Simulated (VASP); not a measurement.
# Shear deformation potential b and valence splitting at Γ of 3C-SiC under 2 % biaxial (001) strain

Films of 3C-SiC grown on silicon are strained in their plane, and the holes feel it. The gap is indirect, but the valence top lies at Γ, where three levels coincide in the unstrained crystal. Strain decides which of them the holes occupy first, and so their mass along and across the film. I want the shear deformation potential $b$ from two small-strain calculations, and then the order and spacing of the levels at 2 % in-plane stretch. A full HSE06 calculation exists for that case, and I want to know whether a linear law makes sense of it.

## The law I am using

Without spin-orbit coupling the valence top is a set of three p-like states, $p_x$, $p_y$ and $p_z$. I leave the coupling out because for such light elements it is small against the shifts expected here.

Strain along the cubic axes keeps the twofold rotations about them, so the three states do not mix. To first order in strain, Pikus and Bir's Hamiltonian then gives each state a shift common to all three, plus

$$E_i = 3b\left(\varepsilon_{ii}-\tfrac13\,\mathrm{Tr}\,\varepsilon\right).$$

These shear shifts add up to zero, so I can measure levels from their mean and forget the common shift. With $\delta=\varepsilon_\perp-\varepsilon_\parallel$, the state along the normal and the pair in the plane lie at

$$E_{p\parallel}=\delta E=2b\,\delta,\qquad E_{p\perp}=-\tfrac12\,\delta E=-b\,\delta .$$

Here the subscripts on $E$ refer to the film normal: $p\parallel$ is $p_z$, and $p\perp$ is the pair $p_x,p_y$.

The case to be predicted has these data:

| quantity | symbol | value | unit | origin |
| --- | --- | --- | --- | --- |
| strain along the normal [001] of the case to be predicted | $\varepsilon_\perp^*$ | −1.447 | % | computed [1] |
| imposed in-plane strain of the case to be predicted | $\varepsilon_\parallel^*$ | 2 | % | imposed in the run |
| mean in-plane stress, tension positive | $\sigma^*$ | 8.31 | GPa | computed [1] |

[1] Computed: VASP 6.6.1, plane waves and PAW, LDA, atoms relaxed at each strain.

The two rows for the fit have half its in-plane strain, one with each sign:

Biaxial (001) rows: depth of the second and third valence levels at Γ below the top; δ = ε⊥ − ε∥ (computed: VASP 6.6.1, plane waves and PAW, HSE06, no spin-orbit coupling, on cells and atoms relaxed with LDA; strains from the relaxation):

| ε∥ (%) | ε⊥ (%) | δ (%) | v₂ (eV) | v₃ (eV) |
| --- | --- | --- | --- | --- |
| −1.0 | 0.699 | 1.699 | 0.0000 | 0.1234 |
| 1.0 | −0.715 | −1.715 | 0.1171 | 0.1171 |

## Getting b

The table gives depths below the top level. A level's height above the mean is therefore the mean depth less its own depth. In the compressed row the in-plane pair is on top, at zero depth:

$$h^{(c)}_{001}=\frac{0+0.1234}{3}=0.04113\ \text{eV}.$$

In the stretched row the pair is the lower level:

$$h^{(t)}_{001}=\frac{0.1171+0.1171}{3}-0.1171=-0.03903\ \text{eV}.$$

Since $h=-b\,\delta$, the slope between the rows gives $b$. I take the slope because a term in $\delta^2$ nearly cancels between opposite strains:

$$b=-\frac{0.04113-(-0.03903)}{[1.699-(-1.715)]/100}=-2.348\ \text{eV}.$$

## Levels at 2 % stretch

The shear measure is

$$\delta^*=-1.447-2.000=-3.447\ \%,$$

and the shear energy

$$\delta E^*=2\times(-2.348\ \text{eV})\times\frac{-3.447}{100}=0.1619\ \text{eV}.$$

The single state $p_z$ is thus at $E_{p\parallel}=0.1619$ eV above the mean, and the pair at $E_{p\perp}=-0.1619/2=-0.08095$ eV. **The state along the film normal is on top**, and the splitting is

$$v^*=|-0.08095-0.1619|=0.2428\ \text{eV}.$$

In-plane compression would make $\delta$ positive and put the pair on top instead.

For a feeling in terms of stress, the shear energy at this strain is

$$\frac{\delta E^*}{\sigma^*}=\frac{1000\times0.1619}{8.31}=19.5\ \text{meV/GPa};$$

the splitting is one and a half times that.

## How straight is the line?

The target lies outside the fitted rows, at twice their strain, so I check for curvature before trusting the result. If $h=-b\,\delta+c\,\delta^2$, then $h/\delta$ is a straight line in $\delta$. The two rows give

$$r_c=\frac{0.04113}{1.699}=0.02421,\qquad r_t=\frac{-0.03903}{-1.715}=0.02276\ \text{eV per \%}.$$

Taken singly, they would mean $b=-2.421$ eV from compression and $-2.276$ eV from stretch. The response weakens towards the stretched side, where my target lies, so the linear splitting should be too large. Carrying the drift on to $\delta^*$, and using $\delta E=-2h$,

$$\delta E^{*(2)}=-2(-3.447)\left[0.02276+0.001450\times\frac{-1.732}{3.414}\right]=0.1518\ \text{eV}.$$

Here $0.001450$ is $r_c-r_t$ in eV per %, $-1.732$ is the distance in % from the stretched row to the target, and $3.414$ is the distance in % between the rows. The pair then lies below the top by

$$v_3^{*(2)}=1.5\times0.1518=0.2277\ \text{eV}.$$

| step | symbol | value | unit |
| --- | --- | --- | --- |
| level of the two in-plane p states above the mean of the three levels, compressed (001) row (it is the top level) | $h^{(c)}_{001}$ | 0.04113 | eV |
| the same, stretched (001) row (it is the second level) | $h^{(t)}_{001}$ | −0.03903 | eV |
| shear deformation potential b | $b$ | −2.348 | eV |
| shear measure of the case to be predicted | $\delta^*$ | −3.447 | % |
| shear energy | $\delta E^*$ | 0.1619 | eV |
| level of the two p states across the axis, from the mean | $E_{p\perp}$ | −0.08095 | eV |
| level of the p state along the axis | $E_{p\parallel}$ | 0.1619 | eV |
| splitting between the single and the double level | $v^*$ | 0.2428 | eV |
| h less its unstrained value, over δ, compressed row | $r_c$ | 0.02421 | eV per % |
| the same, stretched row | $r_t$ | 0.02276 | eV per % |
| shear energy with this ratio carried linearly to δ* | $\delta E^{*(2)}$ | 0.1518 | eV |
| depth of the third level with the second-order term | $v_3^{*(2)}$ | 0.2277 | eV |
| shear energy for each GPa of stress | $\delta E^*/\sigma^*$ | 19.5 | meV/GPa |

## Against the full calculation

| quantity | estimate | reference | unit | estimate less reference |
| --- | --- | --- | --- | --- |
| splitting of the valence top | 0.2428 | 0.2281 (a) | eV | +0.015 (+6.4 %) |
| depth of the third level, with the second-order term | 0.2277 | 0.2281 (a) | eV | −4.0×10⁻⁴ (−0.2 %) |

(a) Full calculation of the withheld case: VASP 6.6.1, plane waves and PAW, HSE06, no spin-orbit coupling, on cells and atoms relaxed with LDA.

The linear estimate is 6.4 % too large, in the direction the two rows foretold. The second-order term lowers it by 0.0151 eV, against a miss of 0.0147 eV. What remains is about what rounding in the tabulated depths and strains can produce after extrapolation, so I call it agreement. Curvature is therefore shown to be the main cause of the miss. At twice the strain the quadratic term is four times as large, while the linear one only doubles.

The fit does not say where the curvature comes from: stretching in the plane changes the volume and the shape of the cell together, and two rows cannot separate their effects. Relaxation of the atoms within the cell is not a candidate, since under this strain symmetry holds them in place.

The reference is a calculation, not a measurement. Both sides use HSE06 on LDA-relaxed cells with PAW data sets made for LDA, so the agreement tests the strain law and leaves the accuracy of $b$ for the real crystal open. Any relative error in $b$ passes in full to the splitting.

For real films the lower limit of the model matters too. At an in-plane strain of a tenth of a per cent the linear law leaves a splitting of only about 10 meV, and the spin-orbit coupling I left out can no longer be taken as small beside it. Where the two are comparable, the coupling mixes $p_z$ with the in-plane p states, and it has to be put back before the hole masses are discussed.

Measured cost of this study's runs, whether or not they are used above (VASP, SiC, 2 atoms, cutoff 600 eV), on shared hosts:

| run | level | k-mesh | hardware | runs | wall time |
| --- | --- | --- | --- | --- | --- |
| cell relaxation | LDA | 12×12×12 | 16 MPI ranks of Intel Xeon 6975P-C (Granite Rapids) | 2 | 1.4 to 3.4 s each |
| relaxation of atoms | LDA | 12×12×12 | 4 MPI ranks of Intel Xeon 6975P-C (Granite Rapids) | 14 | 2 to 6.8 s each |
| SCF and bands | HSE06 | 6×6×6 | 4 MPI ranks of Intel Xeon 6975P-C (Granite Rapids) | 7 | 45 to 96 s each |
| SCF and bands | LDA | 9×9×9 | 4 MPI ranks of Intel Xeon 6975P-C (Granite Rapids) | 6 | 1.8 to 3.4 s each |
| SCF | LDA | 6×6×6 | 4 MPI ranks of Intel Xeon 6975P-C (Granite Rapids) | 6 | 1.2 to 2.2 s each |
